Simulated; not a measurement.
# MgSe/KF: a barrier between doped leads

Wanted: conductance against doping for MgSe/KF. The lead is MgSe rock salt(001) and the layer set into it KF rock salt(001), on a common net of side 3.833 Å (-1.6 % and +0.0 % against typed lattice constants near PBE's). Layer spacings come from each crystal relaxed along the normal on that net, and the joins take the mean spacing. The first steps treat the bulk crystals alone. r2SCAN has lattice constants of its own, so the true strain differs.

Calculated with an electronic-structure code; r2SCAN DFT, plane waves, PAW files, in the first sound run; inputs show where later runs differ.

## Step 1: Set-up

Symmetry: Fm-3m, No. 225, cubic system. Conventional cell: a = 5.420 Å, b = 5.420 Å, c = 5.420 Å, α = 90.00°, β = 90.00°, γ = 90.00°. Nearest to F lie 6 K at 2.71 Å. Nearest to K lie 6 F at 2.71 Å. Farther neighbours and most contacts between anions are not listed.

## Step 2: Relaxing along the normal, strain 0.0001, crystal KF rock salt(001)

The crystal is held to the common net and relaxed along the normal.

The input, input.yaml:

```yaml
crystal:
  lattice:
    - [3.833, 0.0, 0.0]
    - [0.0, 3.833, 0.0]
    - [0.0, 0.0, 5.4195235908]
  atoms:
    - { symbol: F, position: [0.0, 0.0, 0.0] }
    - { symbol: K, position: [0.5, 0.5, 0.0] }
    - { symbol: F, position: [0.5, 0.5, 0.5] }
    - { symbol: K, position: [0.0, 0.0, 0.5] }
kpoints:
  mp_grid: { grid: [6, 6, 4] }
scf:
  occupations: { method: fixed }
  max_iter: 120
hamiltonian:
  xc: r2scan
output: {}
relax:
  f_tol: 0.01
  max_steps: 40
  cell: { fix: [a, b, angles] }
```

Launch:

```
$ dft run input.yaml --threads 4 --pin off --max-ram 16384MiB --backend cpu --events-out ev --progress --plain --runs-dir out
```

Numbers of over 12 decimals in the logs are rounded to 6 here.

Output:

```text
Engine: dft, aarch64-unknown-linux-gnu
Pseudopotentials: kind: paw
Pseudopotential: F, paw, valence charge 7, recommended cutoff 500 eV (meta_gga), F.paw
Pseudopotential: K, paw, valence charge 9, recommended cutoff 500 eV (meta_gga), K.paw
Functional definition: r2SCAN
  parameter k0 = 0.174
  parameter k1 = 0.065
  parameter a1 = 4.9479
  exchange = r2scan_x(k0 = k0, k1 = k1, a1 = a1)
  correlation = r2scan_c
Crystal: 4 atoms, lattice volume = 79.623 Å³
Basis set: ecut = 500 eV, 1963 PW (Γ), exchange–correlation on 120×120×160 points (64 copies of the dense FFT grid, shifted against one another)
Bands: 20, of which v1, the nominal top of the filled ones, is band 16 counted from 1 (15 counted from 0)
Symmetry: 32 space group operations
Space group: I4/mmm (ITA 139), of the structure as read, at distance tolerance 4.3e-5 Å
k-points: 30 of 144
Non-local potential: F, projectors of the file, l = 0: 2, l = 1: 2, l = 2: 1
Non-local potential: K, projectors of the file, l = 0: 3, l = 1: 2, l = 2: 2
PAW form: soft (Blöchl's): semilocal exchange-correlation on the pseudo side does not see the compensation charge
PAW frozen core: F, regenerated for the run's functional (the file was generated under x = pbe(κ = 0.804, μ = 0.219515), c = pbe(β = 0.066725))
PAW frozen core: K, regenerated for the run's functional (the file was generated under x = pbe(κ = 0.804, μ = 0.219515), c = pbe(β = 0.066725))
PAW one-centre angular grid: F, 302 points (default); XC on 160 Gauss nodes
PAW one-centre angular grid: K, 302 points (default); XC on 160 Gauss nodes
Initial density: superposition of atomic densities (neutral atoms: chi_scale 0, normalization atom), corrected by the library's trained network
Initial wavefunctions: pseudopotential atomic-orbital guess
Functional: x = r2scan, c = r2scan; τ floored in thin density (d = 2e-4 eV/Å³)
SCF iter   1: F=—  HF=-4710.278396 eV  |F-HF|=—  |Δ(HF+E_count)|=         —  Δρ=6.86e-3  dr2=3.51e-2  dr2_τ=5.06e-2  ethr=1.77e-3  ⟨swp⟩=4.5  Hψ=2709  notcnv=0  defer=42
preconditioner: auto → Resta (q_TF=auto, 2.344 Å⁻¹)  ε∞=2.6  [insulator: Δε(μ)=6.933 eV  Ē_g=17.201 eV  n_scr=20 (ndim 8)  ℏωp=22.0 eV  f_vac=0.142  ε∞_Penn≈2.6]
SCF iter   2: F=—  HF=-4710.358557 eV  |F-HF|=—  |Δ(HF+E_count)|=   8.02e-2  Δρ=3.11e-3  dr2=3.19e-3  dr2_τ=7.41e-4  ethr=1.10e-4  ⟨swp⟩=3.0  Hψ=1430  notcnv=0  defer=58
SCF iter   3: F=—  HF=-4710.358105 eV  |F-HF|=—  |Δ(HF+E_count)|=   4.52e-4  Δρ=1.18e-3  dr2=7.21e-4  dr2_τ=8.07e-5  ethr=9.97e-6  ⟨swp⟩=3.0  Hψ=1108  notcnv=0  defer=58
SCF iter   4: F=—  HF=-4710.357872 eV  |F-HF|=—  |Δ(HF+E_count)|=   2.33e-4  Δρ=2.54e-4  dr2=2.56e-5  dr2_τ=4.62e-6  ethr=2.25e-6  ⟨swp⟩=3.0  Hψ=1117  notcnv=0  defer=58
SCF iter   5: F=—  HF=-4710.357880 eV  |F-HF|=—  |Δ(HF+E_count)|=   7.80e-6  Δρ=4.11e-5  dr2=1.68e-6  dr2_τ=1.25e-7  ethr=8.00e-8  ⟨swp⟩=2.0  Hψ=1030  notcnv=0  defer=11
SCF iter   6: F=-4710.357880 eV  HF=-4710.357880 eV  |F-HF|=7.32e-9  |Δ(HF+E_count)|=   6.67e-8  Δρ=1.24e-5  dr2=9.79e-8  dr2_τ=1.52e-8  ethr=3.13e-10  ⟨swp⟩=3.0  Hψ=2493  notcnv=0
SCF 1 converged in 6 iterations: F = -4710.357880 eV  dr2 = 9.79e-8
  greatest PAW one-centre occupation: 0.989 electrons in one spin orbital (limit 2), on the K atom at site 3 (counted from 0), in its partial waves of l = 0
relax step   1: F+E_penalty+E_count = -4710.35787997 eV  Δ(F+E_penalty+E_count) = +0.000e0 eV  max|allowed force component| = 7.778e-30 eV/Å  Δτ_max = 0.0000 Å  P = -1.749 GPa  Ω = 79.623 Å³  fix = [a, b, alpha, beta, gamma]  reactions: a -1.752, b -1.752 GPa  (6 SCF iters, dr2 threshold 1.00e-7 eV, accepted)
Crystal: 4 atoms, lattice volume = 77.873 Å³
Basis set: ecut = 500 eV, 1939 PW (Γ), exchange–correlation on 120×120×160 points (64 copies of the dense FFT grid, shifted against one another)
Initial density: handed on by an earlier stage of this run
Initial wavefunctions: those handed on with the density
iter 1 solved again at ethr=6.40e-6 eV; its pass at ethr=3.10e-3 eV (dr2=2.05e-3 eV) is discarded
SCF iter   1: F=—  HF=-4710.356290 eV  |F-HF|=—  |Δ(HF+E_count)|=         —  Δρ=1.51e-3  dr2=2.09e-3  dr2_τ=1.93e-2  ethr=6.40e-6  ⟨swp⟩=2.0  Hψ=3378  notcnv=0  defer=29
automatic band count: iteration 1 solves 19 bands in place of 20: the levels show a gap, and the empty bands left out lie too high to hold charge; the band table lists the bands solved (type scf.n_extra_bands for more)
preconditioner: auto → Resta (q_TF=auto, 2.352 Å⁻¹)  ε∞=2.7  [insulator: Δε(μ)=6.689 eV  Ē_g=16.836 eV  n_scr=18 (ndim 8)  ℏωp=22.3 eV  f_vac=0.136  ε∞_Penn≈2.7]
SCF iter   2: F=—  HF=-4710.370057 eV  |F-HF|=—  |Δ(HF+E_count)|=   1.38e-2  Δρ=7.59e-4  dr2=4.00e-4  dr2_τ=4.20e-5  ethr=6.40e-6  ⟨swp⟩=3.0  Hψ=1175  notcnv=0  defer=29
SCF iter   3: F=—  HF=-4710.369944 eV  |F-HF|=—  |Δ(HF+E_count)|=   1.13e-4  Δρ=2.68e-4  dr2=5.98e-5  dr2_τ=5.17e-6  ethr=1.25e-6  ⟨swp⟩=3.0  Hψ=1097  notcnv=0  defer=29
SCF iter   4: F=—  HF=-4710.369952 eV  |F-HF|=—  |Δ(HF+E_count)|=   7.79e-6  Δρ=7.15e-5  dr2=2.75e-6  dr2_τ=4.16e-7  ethr=1.87e-7  ⟨swp⟩=2.3  Hψ=932  notcnv=0  defer=4
SCF iter   5: F=-4710.369954 eV  HF=-4710.369955 eV  |F-HF|=3.08e-8  |Δ(HF+E_count)|=   2.33e-6  Δρ=2.28e-5  dr2=2.20e-7  dr2_τ=3.32e-8  ethr=1.25e-9  ⟨swp⟩=4.3  Hψ=2075  notcnv=0
SCF 2 converged in 5 iterations: F = -4710.369954 eV  dr2 = 2.20e-7
relax step   2: F+E_penalty+E_count = -4710.36995448 eV  Δ(F+E_penalty+E_count) = -1.207e-2 eV  max|allowed force component| = 3.382e-29 eV/Å  Δτ_max = 0.0000 Å  P = -1.089 GPa  Ω = 77.873 Å³  energy of the carried Pulay correction = +5.408e-4 eV  fix = [a, b, alpha, beta, gamma]  reactions: a -1.490, b -1.490 GPa  (5 SCF iters, dr2 threshold 4.00e-7 eV, accepted)
Crystal: 4 atoms, lattice volume = 77.527 Å³
iter 1 solved again at ethr=2.49e-7 eV; its pass at ethr=3.10e-3 eV (dr2=7.98e-5 eV) is discarded
SCF iter   1: F=—  HF=-4710.369297 eV  |F-HF|=—  |Δ(HF+E_count)|=         —  Δρ=3.14e-4  dr2=8.83e-5  dr2_τ=7.79e-4  ethr=2.49e-7  ⟨swp⟩=2.4  Hψ=2969  notcnv=0  defer=26
automatic band count: iteration 1 solves 19 bands in place of 20: the levels show a gap, and the empty bands left out lie too high to hold charge; the band table lists the bands solved (type scf.n_extra_bands for more)
preconditioner: auto → Resta (q_TF=auto, 2.354 Å⁻¹)  ε∞=2.8  [insulator: Δε(μ)=6.714 eV  Ē_g=16.826 eV  n_scr=18 (ndim 8)  ℏωp=22.3 eV  f_vac=0.138  ε∞_Penn≈2.8]
SCF iter   2: F=—  HF=-4710.370321 eV  |F-HF|=—  |Δ(HF+E_count)|=   1.02e-3  Δρ=1.62e-4  dr2=1.71e-5  dr2_τ=1.67e-6  ethr=2.49e-7  ⟨swp⟩=2.0  Hψ=1112  notcnv=0  defer=29
SCF iter   3: F=—  HF=-4710.370317 eV  |F-HF|=—  |Δ(HF+E_count)|=   4.31e-6  Δρ=5.96e-5  dr2=3.13e-6  dr2_τ=2.69e-7  ethr=5.33e-8  ⟨swp⟩=2.0  Hψ=1029  notcnv=0  defer=29
SCF iter   4: F=-4710.370317 eV  HF=-4710.370317 eV  |F-HF|=1.14e-7  |Δ(HF+E_count)|=   1.46e-7  Δρ=1.77e-5  dr2=1.59e-7  dr2_τ=2.51e-8  ethr=6.47e-10  ⟨swp⟩=2.9  Hψ=2427  notcnv=0
SCF 3 converged in 4 iterations: F = -4710.370317 eV  dr2 = 1.59e-7
relax step   3: F+E_penalty+E_count = -4710.37031742 eV  Δ(F+E_penalty+E_count) = -3.629e-4 eV  max|allowed force component| = 1.114e-29 eV/Å  Δτ_max = 0.0000 Å  P = -0.938 GPa  Ω = 77.527 Å³  energy of the carried Pulay correction = +6.501e-4 eV  fix = [a, b, alpha, beta, gamma]  reactions: a -1.436, b -1.436 GPa  (4 SCF iters, dr2 threshold 2.07e-7 eV, accepted)
[...]
relax step   4: F+E_penalty+E_count = -4710.37030951 eV  Δ(F+E_penalty+E_count) = +7.904e-6 eV  max|allowed force component| = 3.873e-29 eV/Å  Δτ_max = 0.0000 Å  P = -0.964 GPa  Ω = 77.585 Å³  energy of the carried Pulay correction = +6.319e-4 eV  fix = [a, b, alpha, beta, gamma]  reactions: a -1.445, b -1.445 GPa  (4 SCF iters, dr2 threshold 8.20e-9 eV, accepted)
Initial wavefunctions: pseudopotential atomic-orbital guess (no wavefunctions were taken with the density)
iter 1 solved again at ethr=3.30e-8 eV; its pass at ethr=3.10e-3 eV (dr2=1.06e-5 eV) is discarded
SCF iter   1: F=—  HF=-4710.369579 eV  |F-HF|=—  |Δ(HF+E_count)|=         —  Δρ=9.28e-5  dr2=6.48e-7  dr2_τ=2.90e-6  ethr=3.30e-8  ⟨swp⟩=3.0  Hψ=4298  notcnv=0  defer=55
preconditioner: auto → Resta (q_TF=auto, 2.354 Å⁻¹)  ε∞=2.7  [insulator: Δε(μ)=6.711 eV  Ē_g=17.059 eV  n_scr=18 (ndim 8)  ℏωp=22.3 eV  f_vac=0.138  ε∞_Penn≈2.7]
SCF iter   2: F=—  HF=-4710.369582 eV  |F-HF|=—  |Δ(HF+E_count)|=   2.08e-6  Δρ=4.70e-5  dr2=1.84e-7  dr2_τ=3.44e-7  ethr=2.02e-9  ⟨swp⟩=2.2  Hψ=919  notcnv=0  defer=41
SCF iter   3: F=—  HF=-4710.369582 eV  |F-HF|=—  |Δ(HF+E_count)|=   5.35e-7  Δρ=1.10e-5  dr2=3.99e-8  dr2_τ=9.08e-9  ethr=5.76e-10  ⟨swp⟩=2.0  Hψ=1020  notcnv=0  defer=41
SCF iter   4: F=—  HF=-4710.369582 eV  |F-HF|=—  |Δ(HF+E_count)|=   3.62e-9  Δρ=1.17e-6  dr2=2.72e-10  dr2_τ=1.27e-10  ethr=1.25e-10  ⟨swp⟩=2.0  Hψ=1020  notcnv=0  defer=41
SCF iter   5: F=-4710.369582 eV  HF=-4710.369582 eV  |F-HF|=1.82e-12  |Δ(HF+E_count)|=  5.79e-10  Δρ=2.34e-7  dr2=2.69e-11  dr2_τ=5.91e-12  ethr=1.00e-12  ⟨swp⟩=4.8  Hψ=2164  notcnv=0
SCF 5 converged in 5 iterations: F = -4710.369582 eV  dr2 = 2.69e-11
relax step   5: F+E_penalty+E_count = -4710.36958204 eV  Δ(F+E_penalty+E_count) = +7.275e-4 eV  max|allowed force component| = 2.657e-29 eV/Å  Δτ_max = 0.0000 Å  P = -0.956 GPa  Ω = 77.585 Å³  fix = [a, b, alpha, beta, gamma]  reactions: a -1.440, b -1.440 GPa  stress off target by 1.08e-2 GPa on what of the cell is left free  SCF on the basis re-selected at this cell (its energy is not comparable with the rows above)  (5 SCF iters)
basis re-selected at this cell: Δ(F+E_penalty+E_count) = +7.275e-4 eV, ΔP = +0.007 GPa vs the last step (what re-selecting the basis moved, of the pressure what is left beyond the Pulay correction that the steps carried, after the strain that the cell walked since its last selection, with what the two solves' SCF thresholds leave and, on support functions, any second-order correction that the steps lacked; it is no m [...]
SCF converged after 5 iterations
Free energy (F): -4710.369582 eV
Harris-Foulkes:  -4710.369582 eV  (|F-HF|=1.82e-12)
Internal energy: -4710.369582 eV  (E = F + TS)
E sigma→0 (E₀):  -4710.369582 eV
Fermi energy:    0.829839 eV
--- Per-component energies (eV) ---
  E_band       = -281.981200
  E_kinetic    = 926.782729
  E_local      = -2242.827978  (includes V_loc(G=0)·N_el)
  E_nonlocal   = 170.407730
  E_hartree    = 810.606051
  E_xc         = -428.956838
  E_vxc        = -609.284540  (∫ρ·V_xc dr)
  E_paw        = -1981.258786  (= ΣΔE_a)
  E_vpaw       = -188.347325  (= ΣTr[D̂ρ^β])
  E_aug_tail   = 0.002121  (compensation charges beyond the density's cutoff)
  E_vtau       = 40.073749  (kinetic-family band-sum trace: ∫τ·v_τ [+ j·A + Jᵃ·Aᵃ] dr)
  E_ewald      = -1964.669459
  E_core_change = -0.455153  (= ΣΔE_core)
  E_smearing   = -0.000000  (= −TS)
  E_closure    = -0.000000  (closes the sum)
  Σ components = -4710.369582   (vs F -4710.369582, Δ=0.00e0)
--- Forces (eV/Å), atoms counted from 1 ---
  atom   1  F     -0.00000000    -0.00000000     0.00000000
  atom   2  K     -0.00000000    -0.00000000    -0.00000000
  atom   3  F     -0.00000000    -0.00000000    -0.00000000
  atom   4  K     -0.00000000    -0.00000000    -0.00000000
  max |Σ_I F_I| component: 5.13e-28 eV/Å
--- Stress (GPa, compression-positive) ---
       -1.439752       0.000000      -0.000000
        0.000000      -1.439752       0.000000
       -0.000000       0.000000       0.010768
  P = ⅓ Tr σ = -0.9562 GPa (-9.562 kbar)
--- Relaxed structure (4 steps of the walk, 4 accepted, 1 SCFs on fresh bases) ---
  F+E_penalty+E_count = -4710.36958204 eV   max|allowed force component| = 2.657e-29 eV/Å   (the final SCF, on the basis selected at the relaxed cell)
  cell:  # Å, volume = 77.5848 Å³
    - [3.833, 0.0, 0.0]
    - [0.0, 3.833, 0.0]
    - [0.0, 0.0, 5.280789]
  atoms:
    - { symbol: F, position: [0, 0, 0] }
    - { symbol: K, position: [0.5, 0.5, 0] }
    - { symbol: F, position: [0.5, 0.5, 0.500000] }
    - { symbol: K, position: [0, 0, 0.500000] }
```

Run time: 6.5 s. Hardware: 4 threads of Arm Neoverse V2, shared host; peak memory 0.53 GiB; 23 s of CPU time.

Relaxation path:

| step | energy less that of the first step (eV) | largest force component (eV/Å) | pressure (GPa) | volume (Å³) |
| --- | --- | --- | --- | --- |
| 1 | 0.0000 | 0.0000 | -1.75 | 79.62 |
| 2 | -0.0121 | 0.0000 | -1.09 | 77.87 |
| 3 | -0.0124 | 0.0000 | -0.94 | 77.53 |
| 4 | -0.0124 | 0.0000 | -0.96 | 77.58 |
| 5* | -0.0117 | 0.0000 | -0.96 | 77.58 |

Relaxation steps marked * repeat the geometry before them on a plane-wave basis chosen anew for their cell, so energy and pressure can jump there.

Forces are held to the 32 operations that the run works with; a distortion that breaks them can't arise in this run.

| cell as run | before | after | change |
| --- | --- | --- | --- |
| a (Å) | 3.833 | 3.833 | +0.0 % |
| b (Å) | 3.833 | 3.833 | +0.0 % |
| c (Å) | 5.420 | 5.281 | -2.6 % |
| volume (Å³/atom) | 19.91 | 19.40 | -2.6 % |

The relaxed structure:

```xyz
4
Lattice="3.8330 0.0000 0.0000 0.0000 3.8330 0.0000 0.0000 0.0000 5.2808" Properties=species:S:1:pos:R:3 pbc="T T T"
F     0.0000    0.0000    0.0000
K     1.9165    1.9165    0.0000
F     1.9165    1.9165    2.6404
K     0.0000    0.0000    2.6404
```

Numbers from this step:

```
free energy  : -4710.3696 eV
Fermi energy : 0.8298 eV
pressure     : -0.9562 GPa
```

## Step 3: Band edges, strain 0.0001, crystal KF rock salt(001)

The band edges of this cell are searched, off the mesh as well.

The input, input.yaml:

```yaml
crystal:
  lattice:
    - [3.833, 0.0, 0.0]
    - [0.0, 3.833, 0.0]
    - [0.0, 0.0, 5.2807891145]
  atoms:
    - { symbol: F, position: [0.0, 0.0, 0.0] }
    - { symbol: K, position: [0.5, 0.5, 0.0] }
    - { symbol: F, position: [0.5, 0.5, 0.5] }
    - { symbol: K, position: [0.0, 0.0, 0.5] }
kpoints:
  mp_grid: { grid: [6, 6, 6] }
  band_path: { path: [VBM, CBM], npoints: 24 }
scf:
  occupations: { method: fixed }
  max_iter: 120
hamiltonian:
  xc: r2scan
output:
  eigenvalues: true
checkpoint:
  write: KF.run
  compress: false
  write_wavefunctions: false
```

Output:

```text
[...]
Crystal: 4 atoms, lattice volume = 77.585 Å³
Basis set: ecut = 500 eV, 1939 PW (Γ), exchange–correlation on 120×120×160 points (64 copies of the dense FFT grid, shifted against one another)
Bands: 20, of which v1, the nominal top of the filled ones, is band 16 counted from 1 (15 counted from 0)
Symmetry: 32 space group operations
[...]
k-points: 40 of 216
[...]
SCF iter   1: F=—  HF=-4710.290337 eV  |F-HF|=—  |Δ(HF+E_count)|=         —  Δρ=6.90e-3  dr2=3.43e-2  dr2_τ=5.19e-2  ethr=1.77e-3  ⟨swp⟩=4.5  Hψ=3578  notcnv=0  defer=59
[...]
SCF iter   7: F=-4710.369580 eV  HF=-4710.369580 eV  |F-HF|=8.26e-9  |Δ(HF+E_count)|=   4.37e-8  Δρ=4.66e-6  dr2=1.54e-8  dr2_τ=7.34e-10  ethr=3.13e-10  ⟨swp⟩=4.2  Hψ=2856  notcnv=0
SCF 1 converged in 7 iterations: F = -4710.369580 eV  dr2 = 1.54e-8
[...]
NSCF: frozen V_eff on 40 k-points
[...]
SCF converged after 7 iterations
Free energy (F): -4710.369580 eV
[...]
Internal energy: -4710.369580 eV  (E = F + TS)
E sigma→0 (E₀):  -4710.369580 eV
Fermi energy:    0.829959 eV
[...]
--- Band table (eV; the first three rows and the last of 40) ---
  k-point 0: bands = [... 12 lower, 0.7327, 0.7902, 0.7902, 0.8300, 7.5407, 9.5006, 11.9572, 12.1704]
  k-point 1: bands = [... 12 lower, 0.7312, 0.7312, 0.7805, 0.7805, 7.7935, 9.6239, 11.3907, 11.9891]
  k-point 2: bands = [... 12 lower, 0.7307, 0.7307, 0.7585, 0.7585, 8.4522, 9.9866, 10.3764, 11.2857]
  k-point 39: bands = [... 12 lower, 0.6235, 0.6235, 0.6235, 0.6235, 11.1219, 11.1219, 11.1219, 11.1219]
```

Run time: 4.8 s. Hardware: 4 threads; peak memory 0.48 GiB.

This step gave:

```
Fermi energy        : 0.8300 eV
gap on the k-mesh   : 6.711 eV
gap on path         : 6.711 eV, by band count; negative where bands overlap
edge places on path : 0, 0 1/A along the path
```

Levels at VBM (eV): -0.19, -0.10, -0.10, -0.04, -0.04, 0.00, 6.71.

The searched edges give 6.71 eV, as on the mesh.

(Continued in part 2 of 3.)

[Logs are printed without paths, hosts, clocks, repeated set-up lines and the standing remarks that a program may print on its own settings, such as how far it seeks lower states.]

[Hosts, paths, dates, database ids (printed as entryN), source tags and the programs' standing remarks are cut or masked in the printed files.]
